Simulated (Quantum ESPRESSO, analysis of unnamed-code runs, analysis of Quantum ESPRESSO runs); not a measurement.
## Interstitial Mn in Si: charge-transition level, PBE (Quantum ESPRESSO)

Subject: interstitial Mn in Si. Wanted: its charge-transition level, in one set-up (PBE, GBRV 1.5 PBE, 32-site cell, PBE lattice, k: the zone centre alone then 2x2x2 shifted, smearing 0.5 eV, dielectric constants 11.7 and 11.7 (handbook)). The model is a cell of 32 host atoms with 1 Mn put in. The level is the Fermi energy at which two charge states have equal formation energy, after a correction for the images of the charge.

**The experiment.** (+1/0) level below the conduction-band bottom: 0.42 eV, by DLTS (quoted in “Electronic structure of transition-atom impurities in semiconductors: Substitutional 3d impurities in silicon”, 1983, A. Zunger and U. Lindefelt, quoting earlier work (1981)). The runs below try to reproduce this.

Method: Quantum ESPRESSO plane-wave DFT, PBE, GBRV 1.5 PBE potentials; relaxation of all atoms of a defect supercell, in Quantum ESPRESSO 7.5.

## Step 1: The starting structure

The cell holds 33 atoms: 32 Si and 1 Mn. Cell: a = 9.471 Å, b = 9.471 Å, c = 9.471 Å, α = 109.5°, β = 109.5°, γ = 109.5°. It derives from Si (space group Fd-3m). Nearest the centre at fractional (0.250, 0.250, 0.250): Mn33 at 0.02 Å, Si6 at 2.36 Å, Si11 at 2.37 Å, Si5 at 2.38 Å, Si2 at 2.38 Å, Si21 at 2.72 Å, Si27 at 2.72 Å, Si17 at 2.72 Å. The cell carries charge +1.

The host's primitive cell comes from a first run (Quantum ESPRESSO plane-wave DFT, PBE, GBRV 1.5 PBE potentials; relaxation of cell and atoms of a defect-free cell): vectors of 3.867, 3.867 and 3.867 Å. That is 20.44 Å³ an atom, 2.1 % over the diffraction cell's volume. The supercell is built on it.

## Step 2: Relaxation, charge +1

Every later number rests on the structure around the defect, so the atoms are relaxed at the host's lattice first.

File pw.in:

```
&CONTROL
  calculation = 'relax'
  prefix = 'pwscf'
  outdir = './tmp'
  pseudo_dir = './pseudo'
  tprnfor = .true.
  disk_io = 'low'
  nstep = 70
  forc_conv_thr = 0.00078
  etot_conv_thr = 0.0001
/
&SYSTEM
  ibrav = 0
  nat = 33
  ntyp = 2
  ecutwfc = 45
  ecutrho = 360
  nbnd = 77
  occupations = 'smearing'
  smearing = 'gaussian'
  degauss = 0.03674932
  nspin = 2
  starting_magnetization(1) = 0.125
  starting_magnetization(2) = 0.0333
  tot_magnetization = 4
  tot_charge = 1
  nosym = .true.
/
&ELECTRONS
  conv_thr = 3d-08
  electron_maxstep = 100
  mixing_beta = 0.3
/
&IONS
  ion_dynamics = 'bfgs'
/
ATOMIC_SPECIES
Si    28.0850 si_pbe_v1.uspp.F.UPF
Mn    54.9380 mn_pbe_v1.5.uspp.F.UPF
CELL_PARAMETERS angstrom
  -5.4682344339    5.4682344339    5.4682344339
   5.4682344339   -5.4682344339    5.4682344339
   5.4682344339    5.4682344339   -5.4682344339
ATOMIC_POSITIONS crystal
Si    -0.0001677022   -0.0001868217    0.5019867951
Si    -0.0009302717    0.2515294552    0.2507877632
Si    -0.0006566464    0.4994386289    0.0016245948
Si     0.0022730046    0.7521534330    0.7511665089
Si     0.2484293074   -0.0025603368    0.2487405889
Si     0.2520110201    0.2520691246    0.0022303119
Si     0.2489480568    0.4977503291    0.7499388542
Si     0.2501575223    0.7478479294    0.4991977599
Si     0.5015518004    0.0025475470    0.0011140642
Si     0.4982036550    0.2479641991    0.7476467758
Si     0.4986713778    0.5005701244    0.5011355950
Si     0.5015458466    0.7489773108    0.2501750905
Si     0.7499288590   -0.0022224187    0.7496879842
Si     0.7511291367    0.2488857990    0.4989542742
Si     0.7523759338    0.5020722447    0.2514575573
Si     0.7521831223    0.7522772322    0.0016659757
Si     0.0007189083   -0.0006459442    0.2482309984
Si    -0.0012453770    0.2474338977   -0.0015310495
Si    -0.0004686402    0.4998644206    0.7477239875
Si    -0.0013764115    0.7511794637    0.4996253949
Si     0.2500045348    0.0013505670    0.0021378609
Si     0.2486153382    0.2476385876    0.7495907034
Si     0.2510351663    0.5025670244    0.5013064318
Si     0.2516386618    0.7523904882    0.2520320179
Si     0.5009933369   -0.0011258496    0.7487470270
Si     0.5007265704    0.2524462795    0.5015579830
Si     0.4994331619    0.5002625344    0.2518935395
Si     0.5007880737    0.7514762687   -0.0009784077
Si     0.7500318360   -0.0004309553    0.5019359912
Si     0.7525776150    0.2512415767    0.2514394663
Si     0.7493340845    0.5016286070   -0.0005412124
Si     0.7476751238    0.7487486661    0.7497291690
Mn     0.2507412387    0.2496054626    0.2520056382
K_POINTS gamma
```

Launch:

```
$ OMP_NUM_THREADS=1 mpirun -n 4 pw.x -in pw.in > pw.out
```

The log of the run:

```text
This program is part of the open-source Quantum ESPRESSO suite
     for quantum simulation of materials; please cite
         "P. Giannozzi et al., J. Phys.:Condens. Matter 21 395502 (2009);
         "P. Giannozzi et al., J. Phys.:Condens. Matter 29 465901 (2017);
         "P. Giannozzi et al., J. Chem. Phys. 152 154105 (2020);
          URL
     in publications or presentations arising from this work. More details at

     gamma-point specific algorithms are used

     Subspace diagonalization in iterative solution of the eigenvalue problem:
     a serial algorithm will be used

     --------------------
     sticks:   dense  smooth     PW     G-vecs:    dense   smooth      PW
     Min        2163    1085    272               127317    45077    5635
     Max        2166    1086    273               127320    45080    5636
     Sum        8659    4343   1089               509275   180313   22543

     Using Slab Decomposition

     bravais-lattice index     =            0
     lattice parameter (alat)  =      17.8981  a.u.
     unit-cell volume          =    4413.6508 (a.u.)^3
     number of atoms/cell      =           33
     number of atomic types    =            2
     number of electrons       =       142.00 (up:  73.00, down:  69.00)
     number of Kohn-Sham states=           77
     kinetic-energy cutoff     =      45.0000  Ry
     charge density cutoff     =     360.0000  Ry
     scf convergence threshold =      3.0E-08
     mixing beta               =       0.3000
     number of iterations used =            8  plain     mixing
     energy convergence thresh.=      1.0E-04
     force convergence thresh. =      7.8E-04
     Exchange-correlation=  SLA  PW   PBX  PBC
                           (   1   4   3   4   0   0   0)
     nstep                     =           70

     celldm(1)=  17.898087  celldm(2)=   0.000000  celldm(3)=   0.000000
     celldm(4)=   0.000000  celldm(5)=   0.000000  celldm(6)=   0.000000

     crystal axes: (cart. coord. in units of alat)
               a(1) = (  -0.577350   0.577350   0.577350 )
               a(2) = (   0.577350  -0.577350   0.577350 )
               a(3) = (   0.577350   0.577350  -0.577350 )

     reciprocal axes: (cart. coord. in units 2 pi/alat)
               b(1) = ( -0.000000  0.866025  0.866025 )
               b(2) = (  0.866025 -0.000000  0.866025 )
               b(3) = (  0.866025  0.866025  0.000000 )

     PseudoPot. # 1 for Si read from file:
     si_pbe_v1.uspp.F.UPF
     Pseudo is Ultrasoft + core correction, Zval =  4.0
     Generated by new atomic code, or converted to UPF format
     Using radial grid of  899 points,  6 beta functions with:
                l(1) =   0
                l(2) =   0
                l(3) =   1
                l(4) =   1
                l(5) =   2
                l(6) =   2
     Q(r) pseudized with  8 coefficients,  rinner =    0.900   0.900   0.900
                                                       0.900   0.900

     PseudoPot. # 2 for Mn read from file:
     mn_pbe_v1.5.uspp.F.UPF
     Pseudo is Ultrasoft + core correction, Zval = 15.0
     Generated by new atomic code, or converted to UPF format
     Using radial grid of  859 points,  6 beta functions with:
                l(1) =   0
                l(2) =   0
                l(3) =   1
                l(4) =   1
                l(5) =   2
                l(6) =   2
     Q(r) pseudized with  8 coefficients,  rinner =    0.950   0.950   0.950
                                                       0.950   0.950

     atomic species   valence    mass     pseudopotential
     Si                4.00    28.08500     Si( 1.00)
     Mn               15.00    54.93800     Mn( 1.00)

     Starting magnetic structure
     atomic species   magnetization
     Si              0.125
     Mn              0.033

     No symmetry found

   Cartesian axes

     site n.     atom                  positions (alat units)
         1        Si     tau(   1) = (   0.2898112   0.2898332  -0.2900269  )
         2        Si     tau(   2) = (   0.2905501  -0.0009653  -0.0001089  )
         3        Si     tau(   3) = (   0.2896681  -0.2877922   0.2870340  )
         4        Si     tau(   4) = (   0.8666299   0.0007425   0.0018821  )
         5        Si     tau(   5) = (  -0.0012985   0.2885194  -0.0016579  )
         6        Si     tau(   6) = (   0.0013212   0.0012541   0.2897431  )
         7        Si     tau(   7) = (   0.5766235   0.2893313  -0.0018709  )
         8        Si     tau(   8) = (   0.5755537   0.0008703   0.2879868  )
         9        Si     tau(   9) = (  -0.2874570   0.2887434   0.2903987  )
        10        Si     tau(  10) = (   0.2871783   0.5761299  -0.0008539  )
        11        Si     tau(  11) = (   0.2904270   0.2882345   0.2875816  )
        12        Si     tau(  12) = (   0.2872933   0.0015840   0.5775512  )
        13        Si     tau(  13) = (  -0.0014222   0.8670873  -0.0011440  )
        14        Si     tau(  14) = (  -0.0018989   0.5780417   0.2892875  )
        15        Si     tau(  15) = (   0.0006662   0.2896920   0.5790769  )
        16        Si     tau(  16) = (   0.0010162   0.0009075   0.8676387  )
[...]
25        Si     tau(  25) = (   0.1423907   0.7221879  -0.1436907  )
        26        Si     tau(  26) = (   0.1462299   0.4329193   0.1452699  )
        27        Si     tau(  27) = (   0.1459096   0.1449520   0.4317438  )
        28        Si     tau(  28) = (   0.1441700  -0.1452998   0.7235600  )
        29        Si     tau(  29) = (  -0.1434870   0.7230728   0.1429894  )
        30        Si     tau(  30) = (  -0.1442779   0.4346151   0.4343866  )
        31        Si     tau(  31) = (  -0.1433253   0.1427004   0.7225561  )
        32        Si     tau(  32) = (   0.4334761   0.4322365   0.4311043  )
        33        Mn     tau(  33) = (   0.1448398   0.1461513   0.1433798  )

     number of k points=     1  Gaussian smearing, width (Ry)=  0.0367
                       cart. coord. in units 2pi/alat
        k(    1) = (   0.0000000   0.0000000   0.0000000), wk =   1.0000000

     Dense  grid:   254638 G-vectors     FFT dimensions: ( 120, 120, 120)

     Smooth grid:    90157 G-vectors     FFT dimensions: (  80,  80,  80)

     Generating pointlists ...
     new r_m :   0.1016 (alat units)  1.8183 (a.u.) for type    1
     new r_m :   0.1029 (alat units)  1.8410 (a.u.) for type    2

     Initial potential from superposition of free atoms

     starting charge     142.4784, renormalised to     142.0000
     Starting wfcs are  141 randomized atomic wfcs

     Self-consistent Calculation

[...]
atom   1 (R=0.102)  charge=  1.7582  magn=  0.0098
     atom   2 (R=0.102)  charge=  1.7821  magn=  0.0397
     atom   3 (R=0.102)  charge=  1.7586  magn=  0.0102
     atom   4 (R=0.102)  charge=  1.7583  magn=  0.0097
     atom   5 (R=0.102)  charge=  1.7820  magn=  0.0412
     atom   6 (R=0.102)  charge=  1.7822  magn=  0.0397
     atom   7 (R=0.102)  charge=  1.7584  magn=  0.0105
     atom   8 (R=0.102)  charge=  1.7590  magn=  0.0099
     atom   9 (R=0.102)  charge=  1.7582  magn=  0.0099
     atom  10 (R=0.102)  charge=  1.7586  magn=  0.0096
     atom  11 (R=0.102)  charge=  1.7819  magn=  0.0401
     atom  12 (R=0.102)  charge=  1.7587  magn=  0.0099
     atom  13 (R=0.102)  charge=  1.7587  magn=  0.0104
     atom  14 (R=0.102)  charge=  1.7589  magn=  0.0096
     atom  15 (R=0.102)  charge=  1.7582  magn=  0.0105
     atom  16 (R=0.102)  charge=  1.7593  magn=  0.0096
[...]
atom  26 (R=0.102)  charge=  1.7522  magn=  0.0253
     atom  27 (R=0.102)  charge=  1.7525  magn=  0.0257
     atom  28 (R=0.102)  charge=  1.7576  magn=  0.0160
     atom  29 (R=0.102)  charge=  1.7579  magn=  0.0160
     atom  30 (R=0.102)  charge=  1.7555  magn=  0.0165
     atom  31 (R=0.102)  charge=  1.7582  magn=  0.0162
     atom  32 (R=0.102)  charge=  1.7549  magn=  0.0170
     atom  33 (R=0.103)  charge= 13.0665  magn=  2.4541

     End of self-consistent calculation

 ------ SPIN UP ------------

          k = 0.0000 0.0000 0.0000 ( 11272 PWs)   bands (ev):

   -73.7465 -42.5312 -42.5292 -42.5278  -5.5790  -3.8252  -3.6921  -3.6912
    -3.6892  -3.4824  -3.4818  -3.4797  -3.4783  -3.4770  -3.4152  -3.4142
    -3.4129  -1.5114  -1.5104  -1.5021  -1.4873  -1.4849  -1.4839   0.6497
     0.6510   0.6516   0.7476   0.7517   0.7523   0.7917   0.7922   0.7928
     0.9348   0.9355   0.9362   2.1251   2.4555   2.4576   2.4583   2.5840
     2.5848   2.5978   2.5987   2.5989   2.6438   2.6441   2.6452   3.4246
     3.4262   3.4277   3.5328   3.5335   3.5337   3.7899   3.7908   4.4343
     4.4379   4.4384   5.0005   5.0014   5.0021   5.0740   5.0748   5.0765
     5.0817   5.2381   5.2403   5.2412   6.1817   6.1820   6.3893   6.3912
     6.3983   6.7486   7.1632   7.1647   7.3136

 ------ SPIN DOWN ----------

          k = 0.0000 0.0000 0.0000 ( 11272 PWs)   bands (ev):

   -70.8798 -39.7366 -39.7340 -39.7331  -5.5191  -3.7542  -3.6030  -3.6023
    -3.6005  -3.4381  -3.4370  -3.4359  -3.4344  -3.4333  -3.3866  -3.3855
    -3.3842  -1.4536  -1.4384  -1.4378  -1.4341  -1.4313  -1.4296   0.7576
     0.7580   0.7586   0.8228   0.8406   0.8409   0.8435   0.8446   0.8455
     0.9713   0.9720   0.9726   2.2745   2.5741   2.5744   2.5752   2.6339
     2.6344   2.6354   2.6796   2.6807   2.7202   2.7211   2.7217   3.4780
     3.4796   3.4813   3.5939   3.5948   3.5956   4.4260   4.4268   4.8420
     4.8439   4.8451   5.0815   5.0829   5.0837   5.0973   5.1149   5.1156
     5.1177   5.9773   5.9809   5.9825   6.6211   6.6260   6.6432   6.9634
     7.0803   7.0826   7.7163   7.7178   7.7208

     the spin up/dw Fermi energies are     6.7082    6.4902 ev

!    total energy              =    -518.44045444 Ry
     estimated scf accuracy    <          1.4E-10 Ry
     smearing contrib. (-TS)   =      -0.09867366 Ry
     internal energy E=F+TS    =    -518.34178078 Ry

     The total energy is F=E-TS. E is the sum of the following terms:
     one-electron contribution =    -169.87857368 Ry
     hartree contribution      =     146.18178271 Ry
     xc contribution           =    -163.68244424 Ry
     ewald contribution        =    -330.96254557 Ry

     total magnetization       =     4.00 Bohr mag/cell
     absolute magnetization    =     4.67 Bohr mag/cell

     convergence has been achieved in  12 iterations

     Forces acting on atoms (cartesian axes, Ry/au):

     atom    1 type  1   force =    -0.00022400   -0.00029685    0.00030117
     atom    2 type  1   force =    -0.00006545    0.00014102   -0.00030801
     atom    3 type  1   force =     0.00003605    0.00021515    0.00035623
     atom    4 type  1   force =     0.00055115   -0.00053089   -0.00046164
     atom    5 type  1   force =     0.00055016    0.00023355    0.00044547
     atom    6 type  1   force =    -0.00005583   -0.00006035   -0.00039585
     atom    7 type  1   force =    -0.00009358    0.00002622    0.00025659
     atom    8 type  1   force =     0.00020718   -0.00001554    0.00021346
     atom    9 type  1   force =    -0.00034012    0.00001765   -0.00009286
     atom   10 type  1   force =     0.00000045   -0.00011837    0.00002732
     atom   11 type  1   force =    -0.00025078   -0.00009066    0.00024099
     atom   12 type  1   force =     0.00019021   -0.00003068   -0.00004141
     atom   13 type  1   force =    -0.00004246    0.00003819   -0.00033827
     atom   14 type  1   force =     0.00026889   -0.00022614   -0.00022592
     atom   15 type  1   force =    -0.00001431    0.00001295   -0.00016330
     atom   16 type  1   force =    -0.00006238   -0.00043421    0.00034968
[...]
atom   26 type  1   force =    -0.00022071   -0.00034231   -0.00033528
     atom   27 type  1   force =    -0.00007024    0.00006750   -0.00024002
     atom   28 type  1   force =     0.00030032    0.00006024   -0.00037922
     atom   29 type  1   force =    -0.00044015    0.00015732    0.00013939
     atom   30 type  1   force =    -0.00031526   -0.00001093    0.00014714
     atom   31 type  1   force =    -0.00018411    0.00059743   -0.00025761
     atom   32 type  1   force =    -0.00020766    0.00004607    0.00041084
     atom   33 type  2   force =     0.00022354   -0.00015384    0.00036363

     Total force =     0.002598     Total SCF correction =     0.000009
     Energy error            =      1.4E-05 Ry
     Gradient error          =      6.1E-04 Ry/Bohr

     bfgs converged in  11 scf cycles and  10 bfgs steps
     (criteria: energy <  1.0E-04 Ry, force <  7.8E-04 Ry/Bohr)

     End of BFGS Geometry Optimization

     Final energy             =    -518.4404544382 Ry

     File ./tmp/pwscf.bfgs deleted, as requested
Begin final coordinates

ATOMIC_POSITIONS (crystal)
Si              -0.0012614152       -0.0008742620        0.4992337076
Si              -0.0049587748        0.2504334901        0.2501823249
Si              -0.0018397691        0.4985720294       -0.0013293850
Si               0.0021601632        0.7502694422        0.7502950292
Si               0.2500167282       -0.0061575704        0.2501720314
Si               0.2504208654        0.2506555667       -0.0044421076
Si               0.2501513893        0.5012364559        0.7507875225
Si               0.2501581494        0.7500843756        0.5017106179
Si               0.4989022405       -0.0007166399       -0.0010138191
Si               0.5015965362        0.2500614458        0.7500934651
Si               0.5052473683        0.5057746243        0.5060063881
Si               0.5017065275        0.7501539049        0.2500188378
Si               0.7500820050        0.0009356390        0.7500424325
Si               0.7502064654        0.2502977498        0.5016782965
Si               0.7503723306        0.5015967266        0.2504357648
Si               0.7503661005        0.7504500468        0.0020392289
[...]
Si               0.5006050413        0.2500878839        0.5006143225
Si               0.5011499896        0.5011533653        0.2508311034
Si               0.5003022085        0.7505336253        0.0001373335
Si               0.7498508392        0.0002537304        0.5002468827
Si               0.7476431041        0.2501936249        0.2504997321
Si               0.7497476399        0.5002915279        0.0001845575
Si               0.7534372150        0.7526164411        0.7534330503
Mn               0.2501793351        0.2495547021        0.2505162872
End final coordinates

=------------------------------------------------------------------------------=
   JOB DONE.
=------------------------------------------------------------------------------=
```

It took 9.4 min on 4 MPI ranks of Arm Neoverse V1, shared host; peak memory 1.6 GiB.

The run converged, but on settings that a careful run would not use, so its numbers are not the defect's.

[end of part 1 of 4]

[Logs are printed without paths, hosts, clocks, repeated set-up lines and the standing remarks that a program may print on its own settings, such as how far it seeks lower states.]

[Hosts, paths, dates, database ids (printed as entryN), source tags and the programs' standing remarks are cut or masked in the printed files.]

[For some hosts the program warned that the k-mesh of the response run may be too coarse for force constants and the static dielectric constant; such warnings are not shown here.]
